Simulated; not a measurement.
Some values are withheld and marked by numbers in brackets.

```cif
data_bipb3n
_symmetry_space_group_name_H-M 'Pm-3m'
_symmetry_Int_Tables_number 221
_cell_length_a 5.9906
_cell_length_b 5.9906
_cell_length_c 5.9906
_cell_angle_alpha 90.000
_cell_angle_beta 90.000
_cell_angle_gamma 90.000
_cell_volume 214.99
loop_
_atom_site_label
_atom_site_type_symbol
_atom_site_symmetry_multiplicity
_atom_site_Wyckoff_symbol
_atom_site_fract_x
_atom_site_fract_y
_atom_site_fract_z
_atom_site_occupancy
Pb1 Pb 3 c 0.00000 0.50000 0.50000 1
Bi1 Bi 1 b 0.50000 0.50000 0.50000 1
N1 N 1 a 0.00000 0.00000 0.00000 1
_calc_subject 'BiPb3N (built on the sites of a database entry of Ca3SbN): from the cell to its phonons'
_calc_method 'DFT PBE, scalar-relativistic, plane waves, norm-conserving pseudopotentials'
_calc_program 'unnamed code'
_calc_settings_of_one_run 'cutoff 1240 eV, 6×6×6 k-mesh, Methfessel-Paxton occupations, smearing width 0.2 eV'
_calc_cost '4 runs, 6.7 min in all on 8 threads of Arm Neoverse V2, shared host (the runs of this entry)'
_calc_notes 'The structure was built from a prototype and need not be the compound’s stable phase. With no gap, or one that is small against the smearing, the frequencies hang on the k mesh and the smearing, most of all near Kohn anomalies. Spin-orbit coupling is left out, which can matter for the heavy elements here. The starting cell was built on a prototype and not taken from a measurement, so the phase need not exist. These are harmonic frequencies at zero temperature: anharmonic shifts, linewidths and thermal expansion are left out.'
_calc_space_group_after_relaxation_within_0p01_a 'Pm-3m'
_calc_volume_per_atom '43.0 Å³'
_calc_electronic_character 'no gap on this mesh'
_calc_highest_optical_mode_at_the_zone_centre_no_lo_to_term '141 cm⁻¹'
_calc_lowest_optical_zone_centre_mode '[1]'
_calc_imaginary_modes_at_gamma_the_only_wavevector_solved 'yes'
```

**Question.** What are the withheld values?

[1] lowest optical zone-centre mode (BiPb3N (built on the sites of a database entry of Ca3SbN)): -170 cm⁻¹. A zone-centre mode is imaginary (170.0i cm⁻¹), so this structure is not a minimum of the energy.

[Logs are printed without paths, hosts, clocks, repeated set-up lines and the standing remarks that a program may print on its own settings, such as how far it seeks lower states.]

[Hosts, paths, dates, database ids (printed as entryN), source tags and the programs' standing remarks are cut or masked in the printed files.]
